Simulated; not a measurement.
# Ir/BeO/Ir: current against voltage, part 3 of 5

What current flows through Ir/BeO/Ir, and is the curve linear and symmetric? Both electrodes are Ir fcc(111); the barrier is BeO wurtzite(0001) (whole bilayers). In the first transport cell, after relaxation, the nearest pair of electrode and barrier is Ir–O at 2.16 Å, along the normal, at the lower face and Ir–Be at 2.50 Å, along the normal, at the upper one. All share a net of side 2.737 Å, which strains the lower electrode by +0.0 % and the barrier by +1.0 %, against typed lattice constants near PBE's. The first steps treat the bulk electrodes alone.

PBE DFT, plane waves, PAW files (the session's first sound run).

So far. Step 3 (Relaxing the interfaces): The largest force component on a free atom ends at 0.0055 eV/Å. The work functions of the outer faces are 5.53 and 5.49 eV.

## (4) Current under bias

This step: PBE DFT, plane waves, PAW files; current against voltage, self-consistent between two reservoirs.

System of this step: Ir/BeO/Ir. The cell holds 34 atoms: 22 Ir, 6 O and 6 Be. Its edges and angles: a = 2.737 Å, b = 2.737 Å, c = 74.772 Å, α = 90.0°, β = 90.0°, γ = 120.0°. Regions: left electrode, 11 atoms (11 Ir); barrier, 12 atoms (6 O and 6 Be); right electrode, 11 atoms (11 Ir). Vacuum lies along c.

Under bias the potential drop changes the barrier, so density and potential are solved anew at each voltage between two reservoirs. The leads must hold the reservoirs as well as the screening charge.

input.yaml

```yaml
crystal:
  lattice:
    - [2.737, 0.0, 0.0]
    - [-1.3685, 2.3703115302, 0.0]
    - [0.0, 0.0, 74.7718044643]
  atoms:
    - { symbol: Ir, position: [0.66666667, 0.33333333, 0.0936181767] }
    - { symbol: Ir, position: [0.0, 0.0, 0.1235244436] }
    - { symbol: Ir, position: [0.33333333, 0.66666667, 0.1534307106] }
    - { symbol: Ir, position: [0.66666667, 0.33333333, 0.1833369776] }
    - { symbol: Ir, position: [0.0, 0.0, 0.2132432446] }
    - { symbol: Ir, position: [0.33333333, 0.66666667, 0.2431495116] }
    - { symbol: Ir, position: [0.66666667, 0.33333333, 0.2730557786] }
    - { symbol: Ir, position: [0.0, 0.0, 0.3029620455] }
    - { symbol: Ir, position: [0.33333333, 0.66666667, 0.3328683125] }
    - { symbol: Ir, position: [0.66666667, 0.33333333, 0.3627745795] }
    - { symbol: Ir, position: [0.0, 0.0, 0.3918576476] }
    - { symbol: O, position: [0.0, 0.0, 0.4207814124] }
    - { symbol: Be, position: [0.33333333, 0.66666667, 0.4271434634] }
    - { symbol: O, position: [0.33333333, 0.66666667, 0.449666769] }
    - { symbol: Be, position: [0.0, 0.0, 0.4566344013] }
    - { symbol: O, position: [0.0, 0.0, 0.4790190364] }
    - { symbol: Be, position: [0.33333333, 0.66666667, 0.4859766539] }
    - { symbol: O, position: [0.33333333, 0.66666667, 0.5084233146] }
    - { symbol: Be, position: [0.0, 0.0, 0.5153909469] }
    - { symbol: O, position: [0.0, 0.0, 0.537775582] }
    - { symbol: Be, position: [0.33333333, 0.66666667, 0.5447331995] }
    - { symbol: O, position: [0.33333333, 0.66666667, 0.5671798602] }
    - { symbol: Be, position: [0.0, 0.0, 0.5741126839] }
    - { symbol: Ir, position: [0.0, 0.0, 0.607568696] }
    - { symbol: Ir, position: [0.33333333, 0.66666667, 0.6372254205] }
    - { symbol: Ir, position: [0.66666667, 0.33333333, 0.6671316875] }
    - { symbol: Ir, position: [0.0, 0.0, 0.6970379545] }
    - { symbol: Ir, position: [0.33333333, 0.66666667, 0.7269442214] }
    - { symbol: Ir, position: [0.66666667, 0.33333333, 0.7568504884] }
    - { symbol: Ir, position: [0.0, 0.0, 0.7867567554] }
    - { symbol: Ir, position: [0.33333333, 0.66666667, 0.8166630224] }
    - { symbol: Ir, position: [0.66666667, 0.33333333, 0.8465692894] }
    - { symbol: Ir, position: [0.0, 0.0, 0.8764755564] }
    - { symbol: Ir, position: [0.33333333, 0.66666667, 0.9063818233] }
kpoints:
  mp_grid: { grid: [12, 12, 1] }
scf:
  occupations: { method: fermi_dirac, width: 0.1 }
  max_iter: 150
hamiltonian:
  xc: pbe
output:
  current_voltage:
    bias: [0.2, 0.5, 1.2, 1.5]
    kmesh: [24, 24]
    leads: [[4, 5], [28, 29]]
    electrode_ends: [10, 23]
  write_potential: true
  write_density: true
  volumetric_format: npy
  elf: true
```

On the command line:

```console
> dft run input.yaml --threads 4 --pin off --max-ram 16384MiB --backend cpu --events-out ev --progress --plain --runs-dir out
```

Numbers of over 12 decimals in the logs are rounded to 6 here.

Log:

```text
[...]
Crystal: 34 atoms, lattice volume = 485.085 Å³
Basis set: ecut = 420 eV, 9495 PW (Γ)
Bands: 254, of which v1, the nominal top of the filled ones, is band 211 counted from 1 (210 counted from 0)
Symmetry: 6 space group operations
[...]
k-points: 19 of 144 (time reversal used)
[...]
SCF iter   1: F=—  HF=-266555.316212 eV  |F-HF|=—  |Δ(HF+E_count)|=         —  Δρ=4.75e-2  dr2=3.98e3  ethr=1.77e-3  ⟨swp⟩=7.0  Hψ=19807  notcnv=0  defer=184
[...]
SCF iter  10: F=-266552.420018 eV  HF=-266552.420018 eV  |F-HF|=4.71e-8  |Δ(HF+E_count)|=   1.41e-8  Δρ=1.72e-6  dr2=5.41e-8  ethr=2.37e-11  ⟨swp⟩=12.6  Hψ=16171  notcnv=0
SCF 1 converged in 10 iterations: F = -266552.420018 eV  dr2 = 5.41e-8
[...]
bias +0 V, iteration  1: dr2 2.48e-2 eV, mean Fermi level 17.0043 eV
bias +0 V, iteration  2: dr2 4.64e-3 eV, mean Fermi level 17.0092 eV
bias +0 V, iteration  3: dr2 3.64e-4 eV, mean Fermi level 17.0063 eV
bias +0 V, iteration  4: dr2 1.48e-5 eV, mean Fermi level 17.0067 eV
bias +0 V, iteration  5: dr2 1.50e-6 eV, mean Fermi level 17.0070 eV
bias +0 V, iteration  6: dr2 1.29e-7 eV, mean Fermi level 17.0070 eV
bias +0 V, iteration  7: dr2 1.22e-8 eV, mean Fermi level 17.0071 eV
bias +0.2 V, iteration  1: dr2 1.42e2 eV, mean Fermi level 17.0042 eV
bias +0.2 V, iteration  2: dr2 2.99e1 eV, mean Fermi level 17.0083 eV
bias +0.2 V, iteration  3: dr2 3.27e-1 eV, mean Fermi level 17.0073 eV
bias +0.2 V, iteration  4: dr2 1.12e-3 eV, mean Fermi level 17.0074 eV
bias +0.2 V, iteration  5: dr2 1.97e-5 eV, mean Fermi level 17.0075 eV
bias +0.2 V, iteration  6: dr2 1.03e-6 eV, mean Fermi level 17.0074 eV
bias +0.2 V, iteration  7: dr2 3.67e-7 eV, mean Fermi level 17.0074 eV
bias +0.2 V, iteration  8: dr2 8.16e-8 eV, mean Fermi level 17.0073 eV
bias +0.5 V, iteration  1: dr2 3.53e1 eV, mean Fermi level 17.0069 eV
bias +0.5 V, iteration  2: dr2 6.21e0 eV, mean Fermi level 17.0101 eV
bias +0.5 V, iteration  3: dr2 2.50e-2 eV, mean Fermi level 17.0079 eV
bias +0.5 V, iteration  4: dr2 4.65e-4 eV, mean Fermi level 17.0081 eV
bias +0.5 V, iteration  5: dr2 1.91e-5 eV, mean Fermi level 17.0079 eV
bias +0.5 V, iteration  6: dr2 1.37e-6 eV, mean Fermi level 17.0079 eV
bias +0.5 V, iteration  7: dr2 2.29e-7 eV, mean Fermi level 17.0078 eV
bias +0.5 V, iteration  8: dr2 7.15e-8 eV, mean Fermi level 17.0078 eV
bias +1.2 V, iteration  1: dr2 1.42e2 eV, mean Fermi level 17.0057 eV
bias +1.2 V, iteration  2: dr2 4.26e1 eV, mean Fermi level 17.0165 eV
bias +1.2 V, iteration  3: dr2 9.30e-1 eV, mean Fermi level 17.0079 eV
bias +1.2 V, iteration  4: dr2 1.02e-2 eV, mean Fermi level 17.0103 eV
bias +1.2 V, iteration  5: dr2 8.90e-4 eV, mean Fermi level 17.0082 eV
bias +1.2 V, iteration  6: dr2 3.21e-4 eV, mean Fermi level 17.0086 eV
bias +1.2 V, iteration  7: dr2 5.31e-5 eV, mean Fermi level 17.0086 eV
bias +1.2 V, iteration  8: dr2 3.17e-6 eV, mean Fermi level 17.0085 eV
bias +1.2 V, iteration  9: dr2 1.28e-6 eV, mean Fermi level 17.0086 eV
bias +1.2 V, iteration 10: dr2 4.02e-7 eV, mean Fermi level 17.0085 eV
bias +1.2 V, iteration 11: dr2 3.36e-8 eV, mean Fermi level 17.0085 eV
bias +1.5 V, iteration  1: dr2 7.08e-5 eV, mean Fermi level 17.0089 eV
bias +1.5 V, iteration  2: dr2 2.33e-5 eV, mean Fermi level 17.0091 eV
bias +1.5 V, iteration  3: dr2 6.17e-6 eV, mean Fermi level 17.0092 eV
bias +1.5 V, iteration  4: dr2 2.71e-7 eV, mean Fermi level 17.0093 eV
bias +1.5 V, iteration  5: dr2 3.27e-8 eV, mean Fermi level 17.0093 eV
transmission: 362 of 3599 steps passed
transmission: 722 of 3599 steps passed
[...]
transmission: 3599 of 3599 steps passed
WARN: The output density's exchange-correlation potential varies sharply where the density is thin. Do not read a vacuum level from v_tot or v_xc, or from such a field of the output density. On a cell that repeats whose density bears no net charge and no dipole along the vacuum's axis use v_es (v_loc + v_h of the components); under efield.dipole_correction with no amplitude use v_es + v_field, which holds any externa [...]
SCF converged after 10 iterations
Free energy (F): -266552.420018 eV
[...]
Internal energy: -266551.738650 eV  (E = F + TS)
E sigma→0 (E₀):  -266552.079334 eV
Entropy (-TS):   -0.681367 eV (-20.040 meV/atom)
Fermi energy:    17.004339 eV
[...]
--- Band table (eV; the first three rows and the last of 19) ---
  k-point 0: bands = [... 207 lower, 15.8523, 15.8523, 15.8548, 15.8548, 15.8809, 15.8809, 15.8993, 15.9620, ... 39 higher]
  k-point 1: bands = [... 207 lower, 15.7183, 15.7730, 15.7842, 15.8189, 15.8870, 15.9324, 15.9624, 15.9976, ... 39 higher]
  k-point 2: bands = [... 207 lower, 15.3879, 15.4095, 15.5768, 15.6703, 15.7004, 15.7166, 15.9393, 15.9574, ... 39 higher]
  k-point 18: bands = [... 207 lower, 17.1894, 17.2213, 17.3820, 17.4025, 17.4033, 17.4112, 17.4166, 17.4651, ... 39 higher]
--- Current–voltage curve ---
  leads      : [4, 5] from 7.00 to 27.13 and [28, 29] from 47.65 to 67.77 Å, reservoirs outside 19.81 and 54.96
  electrodes : end at 29.30 and 45.43 Å
  density    : 287 bands, filled at a thermal energy of 1.000e-1 eV; current at 300 K
  bias (V)   current (A)   every other point   every other energy   edges, levels   drop (V)   electrons moved   misfit (meV)   iterations
        +0      0.0000e0            0.0000e0             0.0000e0        0.0000e0     +0.000            0.00e0           35.2   7
      +0.2    5.1721e-12          4.7983e-12           5.1767e-12      1.6056e-13     +0.199           5.63e-4           35.4   8
[...]
At 0 V the conductance is 2.7411e-11 S, 4.2252e8 S/m².
```

The job ended after 31 min (4 threads of Arm Neoverse V1, shared host; peak memory 4.8 GiB).

In the SCF lines HF is the Harris–Foulkes energy and dr2 the Hartree energy of the density residual, in eV; the loop may stop once dr2 is under the threshold and the program's other checks hold. Hψ counts applications of the Hamiltonian.

This step gave:

- free energy: -266552.4200 eV
- Fermi energy: 17.00 eV
- conductance at zero bias: 4.23e8 S/m²

Checks by voltage:

| bias (V) | current density (ampere/m²) | current on every other mesh point (ampere) | drop across the junction (V) | electrons moved | electrons in bound states | misfit, lower lead (eV) | misfit, upper lead (eV) | iterations |
| --- | --- | --- | --- | --- | --- | --- | --- | --- |
| 0 | 0 | 0 | 0 | 0 | 0 | 0.03519 | 0.03385 | 7 |
| 0.2 | 79723300 | 4.80e-12 | 0.1991 | 5.63e-4 | 2.06e-5 | 0.0354 | 0.03318 | 8 |
| 0.5 | 2.89e8 | 2.38e-11 | 0.4979 | 0.001402 | 5.90e-5 | 0.03571 | 0.03218 | 8 |
| 1.2 | 3.26e8 | 2.15e-11 | 1.195 | 0.003351 | 1.93e-4 | 0.03643 | 0.03013 | 11 |
| 1.5 | 3.94e8 | 2.27e-11 | 1.494 | 0.004189 | 2.73e-4 | 0.03671 | 0.02939 | 5 |

Cell area 6.488 Å^2. The current through one cell by bias:

| bias (V) | current through one cell (pA) |
| --- | --- |
| 0.000 | 0 |
| 0.200 | 5.17 |
| 0.500 | 18.7 |
| 1.200 | 21.1 |
| 1.500 | 25.6 |

Bias 0 V. Table of transmission and channels, zone mean by energy, zero at the mean Fermi level:

| energy (eV) | transmission | channels, left | channels, right |
| --- | --- | --- | --- |
| -0.259 | 6.3e-7 | 1.43 | 1.43 |
| -0.233 | 3.5e-7 | 1.45 | 1.45 |
| -0.207 | 3.4e-7 | 1.45 | 1.45 |
| -0.181 | 3.3e-7 | 1.49 | 1.49 |
| -0.155 | 3.3e-7 | 1.53 | 1.53 |
| -0.129 | 3.4e-7 | 1.53 | 1.53 |
| -0.103 | 3.4e-7 | 1.56 | 1.56 |
| -0.078 | 3.4e-7 | 1.55 | 1.55 |
| -0.052 | 3.5e-7 | 1.58 | 1.58 |
| -0.026 | 3.5e-7 | 1.60 | 1.60 |
| 0.000 | 3.5e-7 | 1.60 | 1.60 |
| 0.026 | 3.6e-7 | 1.61 | 1.61 |
| 0.052 | 3.7e-7 | 1.65 | 1.65 |
| 0.078 | 3.6e-7 | 1.65 | 1.65 |
| 0.103 | 3.6e-7 | 1.65 | 1.65 |
| 0.129 | 3.5e-7 | 1.65 | 1.65 |
| 0.155 | 3.5e-7 | 1.68 | 1.68 |
| 0.181 | 3.4e-7 | 1.68 | 1.68 |
| 0.207 | 3.4e-7 | 1.74 | 1.72 |
| 0.233 | 3.4e-7 | 1.76 | 1.76 |
| 0.259 | 3.5e-7 | 1.73 | 1.73 |

Bias 1.5 V. Transmission and channels, zone mean against energy, zero at the mean Fermi level:

| energy (eV) | transmission | channels, left | channels, right |
| --- | --- | --- | --- |
| -1.034 | 1.7e-6 | 1.70 | 1.44 |
| -1.008 | 2.0e-6 | 1.79 | 1.43 |
| -0.982 | 1.8e-6 | 1.79 | 1.45 |
| -0.931 | 1.3e-6 | 1.80 | 1.49 |
| -0.905 | 2.1e-6 | 1.83 | 1.53 |
| -0.879 | 9.4e-7 | 1.90 | 1.53 |
| -0.801 | 6.9e-7 | 1.82 | 1.58 |
| -0.750 | 6.8e-7 | 1.76 | 1.60 |
| -0.698 | 5.0e-7 | 1.64 | 1.65 |
| -0.646 | 4.0e-7 | 1.64 | 1.65 |
| -0.595 | 3.5e-7 | 1.59 | 1.68 |
| -0.543 | 3.3e-7 | 1.60 | 1.70 |
| -0.465 | 2.8e-7 | 1.56 | 1.71 |
| -0.414 | 2.7e-7 | 1.58 | 1.68 |
| -0.362 | 2.8e-7 | 1.67 | 1.72 |
| -0.310 | 2.1e-7 | 1.58 | 1.70 |
| -0.259 | 1.8e-7 | 1.55 | 1.82 |
| -0.207 | 1.5e-7 | 1.54 | 1.94 |
| -0.129 | 1.2e-7 | 1.5 | 1.96 |
| -0.078 | 1.0e-7 | 1.46 | 1.97 |
| -0.026 | 1.1e-7 | 1.41 | 1.96 |
| 0.000 | 1.4e-7 | 1.41 | 1.90 |
| 0.026 | 1.2e-7 | 1.41 | 1.88 |
| 0.078 | 9.2e-8 | 1.48 | 1.94 |
| 0.129 | 9.3e-8 | 1.52 | 1.65 |
| 0.207 | 1.1e-7 | 1.56 | 1.46 |
| 0.259 | 1.3e-7 | 1.60 | 1.36 |
| 0.310 | 1.5e-7 | 1.57 | 1.27 |
| 0.362 | 1.7e-7 | 1.46 | 1.24 |
| 0.414 | 1.8e-7 | 1.46 | 1.10 |
| 0.465 | 2.6e-7 | 1.44 | 1.12 |
| 0.543 | 2.0e-7 | 1.45 | 1.08 |
| 0.595 | 2.1e-7 | 1.53 | 1.06 |
| 0.646 | 2.1e-7 | 1.56 | 0.839 |
| 0.698 | 2.2e-7 | 1.58 | 0.807 |
| 0.750 | 2.4e-7 | 1.60 | 0.661 |
| 0.801 | 2.6e-7 | 1.65 | 0.651 |
| 0.879 | 3.1e-7 | 1.65 | 0.672 |
| 0.931 | 3.6e-7 | 1.68 | 0.693 |
| 0.982 | 4.3e-7 | 1.76 | 0.719 |
| 1.034 | 4.2e-7 | 1.72 | 0.719 |

Hartree potential energy less that at 0 V, planar mean against z:

| z (Å) | 0.2 V (eV) | 0.5 V (eV) | 1.2 V (eV) | 1.5 V (eV) |
| --- | --- | --- | --- | --- |
| 0.0 | -6.6e-4 | -0.00173 | -9.8e-4 | -0.003 |
| 2.5 | 0.0461 | 0.116 | 0.280 | 0.350 |
| 5.0 | 0.0909 | 0.228 | 0.548 | 0.685 |
| 7.5 | 0.100 | 0.251 | 0.601 | 0.752 |
| 10.0 | 0.100 | 0.251 | 0.602 | 0.753 |
| 12.5 | 0.100 | 0.251 | 0.602 | 0.753 |
| 15.0 | 0.100 | 0.251 | 0.602 | 0.752 |
| 17.5 | 0.1000 | 0.250 | 0.600 | 0.750 |
| 20.0 | 0.100 | 0.251 | 0.601 | 0.752 |
| 22.5 | 0.100 | 0.251 | 0.601 | 0.752 |
| 25.0 | 0.100 | 0.251 | 0.601 | 0.752 |
| 27.5 | 0.100 | 0.250 | 0.600 | 0.751 |
| 30.0 | 0.0985 | 0.246 | 0.591 | 0.739 |
| 32.5 | 0.0734 | 0.184 | 0.440 | 0.550 |
| 35.0 | 0.0345 | 0.0857 | 0.204 | 0.255 |
| 37.5 | -0.00473 | -0.0123 | -0.0308 | -0.0386 |
| 40.0 | -0.0424 | -0.106 | -0.255 | -0.319 |
| 42.5 | -0.0781 | -0.195 | -0.470 | -0.587 |
| 45.0 | -0.0997 | -0.249 | -0.598 | -0.747 |
| 47.5 | -0.0998 | -0.249 | -0.599 | -0.749 |
| 50.0 | -0.0997 | -0.249 | -0.598 | -0.748 |
| 52.5 | -0.0995 | -0.249 | -0.597 | -0.746 |
| 55.0 | -0.0987 | -0.247 | -0.593 | -0.741 |
| 57.5 | -0.0987 | -0.247 | -0.593 | -0.741 |
| 60.0 | -0.0993 | -0.248 | -0.597 | -0.746 |
| 62.5 | -0.0997 | -0.249 | -0.599 | -0.748 |
| 65.0 | -0.0998 | -0.249 | -0.599 | -0.748 |
| 67.5 | -0.0996 | -0.248 | -0.598 | -0.746 |
| 70.0 | -0.0880 | -0.222 | -0.526 | -0.660 |
| 72.5 | -0.0431 | -0.109 | -0.256 | -0.323 |

Electrostatic potential energy in the ca plane at fractional y = 1.000, with atoms of Ir and O and Be within 0.2 Å of it. With pseudopotentials it is smooth inside the atoms' cores, unlike the true potential.

Ten even steps from '0' (-39 eV) to '9' (19 eV), each cell a mean:
```
79999999999996100168512699973258512699973248
89888999988998411489866899987679866899997679
99766899766799866899999999999999999999999999
98644798644699999999998899999999998899999999
98755799755799988999999899999999999899999999
99877899877898633689988999998789988999998789
89999999999996200279733799985468633799985358
79999999999995000058401599962047401599972037
```
Columns run along c (16.0 Å, from fractional 0.32 to 0.53 of the cell; values clipped at the 3rd and 97th percentile), rows up along a (2.7 Å). Atoms in or near the plane, at fractional coordinates: Ir at (0.39, 0.00), O at (0.42, 0.00), Be at (0.46, 0.00), O at (0.48, 0.00), Be at (0.52, 0.00).

Valence density in the ca plane at fractional y = 1.000, with atoms of Ir and O and Be within 0.2 Å of it. It is the smooth field of the valence electrons, not physical close to the nuclei.

Ten steps, logarithmic in the rise over the least value, from '0' (0.1 e/Å³) to '9' (8.9 e/Å³), each cell a mean:
```
86300111247886300111122479996323322122322369
64211232134664211232112368874333432223433357
32112332112332112332101235543345543335553334
11113443100111113443100123332346654345654223
22113443101222112443100134433345653345654333
53112332123553212332111356764334443234443346
75201221236875201221112479985333332223333368
96300100247996300100123589996322221112222479
```
Columns run along c (16.0 Å, from fractional 0.48 to 0.70 of the cell), rows up along a (2.7 Å). Atoms in or near the plane, at fractional coordinates: Be at (0.52, 0.00), O at (0.54, 0.00), Be at (0.57, 0.00), Ir at (0.61, 0.00), Ir at (0.70, 0.00).

ELF in the ca plane at fractional y = 1.000, with atoms of Ir and O and Be within 0.2 Å of it. It is the smooth field of the valence electrons, not physical close to the nuclei.

Ten even steps from '0' (0.00) to '9' (0.83), each cell a mean:
```
76763333322223333476762697894011003997894001
67643333332233334467752489982135521689982125
34333334433334433334432146741257851246741257
34333345434335543333442001111478861011111378
33333345433334533333332124421368851124421368
56533333333333333355642369972146631479972136
77753333322233333477762598983012202898993012
74763333321123343375662684694000004994694000
```
Columns run along c (16.0 Å, from fractional 0.30 to 0.51 of the cell), rows up along a (2.7 Å). Atoms in or near the plane, at fractional coordinates: Ir at (0.30, 0.00), Ir at (0.39, 0.00), O at (0.42, 0.00), Be at (0.46, 0.00), O at (0.48, 0.00).

All 5 points reached self-consistency. On every other mesh point the currents change by up to 27 %. The leads' potential repeats within 37 meV.

[end of part 3 of 5]

[Logs are printed without paths, hosts, clocks, repeated set-up lines and the standing remarks that a program may print on its own settings, such as how far it seeks lower states.]

[Hosts, paths, dates, database ids (printed as entryN), source tags and the programs' standing remarks are cut or masked in the printed files.]
